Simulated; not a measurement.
# Simulated STM of Ag(110) with every third atom of each close-packed row removed, part 3 of 3

Aim: Tersoff-Hamann images and vacuum spectra of Ag(110) with every third atom of each close-packed row removed.

Plane-wave DFT, PBEsol, built-in PAW (the session's first sound run).

So far, work function, upper face (eV): step 2 (relaxing the slab, PBEsol) 4.31; step 3 (images and spectra, PBEsol) 4.27; step 4 (another functional: hamiltonian.xc = "lda") 4.56; step 5 (another functional: hamiltonian.xc = "rpbe") 3.96.

## 7. The same run with other settings: scf.convergence.dr2_threshold = 1e-06

Another changed input: it repeats the earlier run that gave the images with scf.convergence.dr2_threshold from 1e-09 to 1e-06; its output block differs too.

Input file input.yaml:

```yaml
crystal:
  lattice:
    - [4.09, 0.0, 0.0]
    - [0.0, 8.6762002052, 0.0]
    - [0.0, 0.0, 22.7841334701]
  atoms:
    - { symbol: Ag, position: [0.0, 1.7e-09, 0.3730666348] }
    - { symbol: Ag, position: [0.0, 0.3333333317, 0.3730666348] }
    - { symbol: Ag, position: [0.0, 0.6666666667, 0.3730666348] }
    - { symbol: Ag, position: [0.5, 0.1666666667, 0.4365333174] }
    - { symbol: Ag, position: [0.5, 0.5000000017, 0.4365333174] }
    - { symbol: Ag, position: [0.5, 0.8333333317, 0.4365333174] }
    - { symbol: Ag, position: [0.0, -0.0008924542, 0.496802965] }
    - { symbol: Ag, position: [0.0, 0.3342257875, 0.496802965] }
    - { symbol: Ag, position: [0.0, 0.6666666667, 0.5016847946] }
    - { symbol: Ag, position: [0.5, 0.1666666667, 0.5621700303] }
    - { symbol: Ag, position: [0.5, 0.5006320075, 0.5609957159] }
    - { symbol: Ag, position: [0.5, 0.8327013258, 0.5609957159] }
    - { symbol: Ag, position: [0.0, 0.0025820498, 0.6168599755] }
    - { symbol: Ag, position: [0.0, 0.3307512835, 0.6168599755] }
kpoints:
  mp_grid: { grid: [14, 8, 1] }
hamiltonian:
  xc: pbesol
scf:
  occupations: { method: fermi_dirac, width: 0.05 }
  convergence: { dr2_threshold: 1.0e-06 }
  n_extra_bands: 28
efield:
  axis: 3
  dipole_correction: true
  ramp_position: 0.97
  ramp_width: 0.06
output:
  band_densities: [{ e_range: [-1.0, 0] }, { e_range: [0, 1.0] }]
  write_potential: true
  write_density: true
  volumetric_format: npy
```

The run is started by

```bash
$ dft run input.yaml --threads 4 --pin off --max-ram 12288MiB --backend cpu --events-out ev --progress --plain --runs-dir out
```

It took 98 s on 4 threads of AMD EPYC 9R14 (Zen 4), shared host; peak memory 6.2 GiB; 6.4 min of CPU time.

Numbers from this step:

```
energy at zero smearing        : -105305.8330 eV
work function, upper face      : 4.265 eV
work function, lower face      : 4.303 eV
dipole along the normal        : 0.007433 e·Å
decay constant at -1 V         : 1.164 Å⁻¹
decay constant at +1 V         : 1.098 Å⁻¹
step between the vacuum levels : -0.03790 eV
```

Tip height over the top atom over a1 and a2. Constant current at the density 4.960e-04 e/Å^3, sample bias -1 V.

Ten even steps from '_' (1.70 Å) to '@' (2.81 Å), each cell a mean:
```
@@@@@@@@@@@@%%%%%%%%######################%%%%%%%%@@@@@@@@@@
%%%%%%%%%%%%%%########******************########%%%%%%%%%%%%
##############********++++++++++++++++++********############
++++++++++++++++==============================++++++++++++++
--------------------::::::::::::::::::::::------------------
............................................................
____________________________________________________________
____________________________________________________________
............................................................
======----------------::::::::::::::::::----------------====
****++++++++++++++==========================++++++++++++++**
##############**********++++++++++++++**********############
%%%%%%%%%%%%%%########******************########%%%%%%%%%%%%
@@@@@@@@@@@@%%%%%%%%######################%%%%%%%%@@@@@@@@@@
@@@@@@@@@@@@@@@@%%%%%%##################%%%%%%@@@@@@@@@@@@@@
@@@@@@@@@@@@@@%%%%%%%%##################%%%%%%%%@@@@@@@@@@@@
@@@@@@@@@@@@@@%%%%%%######################%%%%%%@@@@@@@@@@@@
@@@@@@@@@@@@%%%%%%%%######################%%%%%%%%@@@@@@@@@@
@@@@@@@@@@@@%%%%%%%%######################%%%%%%%%@@@@@@@@@@
@@@@@@@@@@@@@@%%%%%%%%##################%%%%%%%%@@@@@@@@@@@@
@@@@@@@@@@@@@@%%%%%%%%##################%%%%%%%%@@@@@@@@@@@@
@@@@@@@@@@@@@@%%%%%%%%##################%%%%%%%%@@@@@@@@@@@@
```
Columns: a1 from 0 to 0.967; rows upwards: a2 from 0 to 0.967.

Tip height over the top atom over a1 and a2. Constant current at the density 4.821e-04 e/Å^3, sample bias +1 V.

Values in Å, 12 rows by 16 columns, each cell a mean:
```
2.70 2.69 2.67 2.64 2.59 2.55 2.51 2.48 2.48 2.49 2.53 2.57 2.61 2.65 2.68 2.70
2.48 2.48 2.46 2.43 2.40 2.36 2.33 2.31 2.31 2.32 2.35 2.38 2.41 2.44 2.47 2.48
2.09 2.09 2.08 2.08 2.07 2.06 2.06 2.06 2.06 2.06 2.06 2.07 2.07 2.08 2.09 2.09
1.76 1.76 1.78 1.81 1.83 1.86 1.87 1.88 1.89 1.88 1.87 1.85 1.82 1.80 1.77 1.76
1.86 1.87 1.88 1.89 1.91 1.92 1.93 1.94 1.94 1.93 1.93 1.91 1.90 1.89 1.87 1.87
2.26 2.25 2.24 2.22 2.20 2.18 2.17 2.16 2.16 2.16 2.17 2.19 2.21 2.23 2.25 2.25
2.59 2.58 2.56 2.53 2.49 2.45 2.42 2.40 2.39 2.41 2.43 2.47 2.51 2.55 2.57 2.59
2.75 2.74 2.72 2.68 2.64 2.59 2.55 2.52 2.51 2.53 2.57 2.61 2.66 2.70 2.73 2.75
2.80 2.78 2.76 2.72 2.67 2.62 2.58 2.54 2.54 2.56 2.60 2.65 2.70 2.74 2.77 2.79
2.78 2.77 2.74 2.70 2.65 2.60 2.55 2.52 2.51 2.53 2.57 2.62 2.68 2.72 2.75 2.77
2.79 2.77 2.75 2.71 2.66 2.61 2.56 2.53 2.52 2.54 2.58 2.63 2.68 2.73 2.76 2.78
2.79 2.78 2.76 2.72 2.67 2.62 2.58 2.55 2.54 2.56 2.60 2.65 2.69 2.74 2.77 2.79
```
Columns: a1 from 0 to 0.967; rows upwards: a2 from 0 to 0.967.

| quantity | this run | earlier run | difference |
| --- | --- | --- | --- |
| work function, upper face (eV) | 4.265 | 4.265 | -2.1e-4 |
| work function, lower face (eV) | 4.303 | 4.303 | 3.7e-4 |
| dipole along the normal (e·Å) | 0.007433 | 0.007320 | 1.1e-4 |
| decay constant at -1 V (Å⁻¹) | 1.164 | 1.164 | -6.0e-6 |
| corrugation at -1 V, setpoint from 2.5 Å (Å) | 1.150 | 1.150 | 4.1e-5 |
| decay constant at +1 V (Å⁻¹) | 1.098 | 1.098 | -3.3e-6 |
| corrugation at +1 V, setpoint from 2.5 Å (Å) | 1.102 | 1.102 | 5.0e-5 |

What moves beyond 0.01 in its unit (for the dipole 0.5 % and 5e-5 e·Å, for corrugations under 0.1 Å a tenth of their size): dipole along the normal (+0.000112 e·Å).

## 8. Outcome

| Quantity | Value |
| --- | --- |
| work function | 4.27 eV |
| filled states, sample bias -0.3 V, setpoint the mean density at 2.5 Å | corrugation 1.0 Å, highest over Ag |
| filled states, sample bias -0.3 V, setpoint the mean density at 4 Å | corrugation 0.54 Å, highest over Ag |
| filled states, sample bias -1 V, setpoint the mean density at 2.5 Å | corrugation 1.1 Å, highest over Ag |
| filled states, sample bias -1 V, setpoint the mean density at 4 Å | corrugation 0.72 Å, highest 1.4 Å off the nearest upper atom (Ag) |
| filled states, sample bias -2 V, setpoint the mean density at 2.5 Å | corrugation 1.2 Å, highest over Ag |
| filled states, sample bias -2 V, setpoint the mean density at 4 Å | corrugation 0.79 Å, highest 1.4 Å off the nearest upper atom (Ag) |
| empty states, sample bias +0.3 V, setpoint the mean density at 2.5 Å | corrugation 0.93 Å, highest over Ag |
| empty states, sample bias +0.3 V, setpoint the mean density at 4 Å | corrugation 0.59 Å, highest over Ag |
| empty states, sample bias +1 V, setpoint the mean density at 2.5 Å | corrugation 1.1 Å, highest over Ag |
| empty states, sample bias +1 V, setpoint the mean density at 4 Å | corrugation 0.80 Å, highest 1.4 Å off the nearest upper atom (Ag) |
| empty states, sample bias +2 V, setpoint the mean density at 4 Å | corrugation 0.92 Å, highest 1.4 Å off the nearest upper atom (Ag) |

**Reading.** The bright spots lie over Ag or, by bias and height, over a site between the upper atoms in the filled states and over Ag or, by bias and height, over a site between the upper atoms in the empty states, with corrugations from 0.54 to 1.2 Å. Between 3 and 5 Å the density falls as exp(−2κz) with κ from 0.90 to 1.18 Å⁻¹, so the current drops by a factor of 6.1 to 11 per ångström. The Tersoff-Hamann model takes an s-wave tip and leaves out forces between tip and sample. Images nearer than 3 Å are at the edge of what it can describe. The in-plane cell was held at the value typed in, not relaxed. Spin-orbit coupling is left out, which matters for the bands of elements this heavy.

[Logs are printed without paths, hosts, clocks, repeated set-up lines and the standing remarks that a program may print on its own settings, such as how far it seeks lower states.]

[Hosts, paths, dates, database ids (printed as entryN), source tags and the programs' standing remarks are cut or masked in the printed files.]
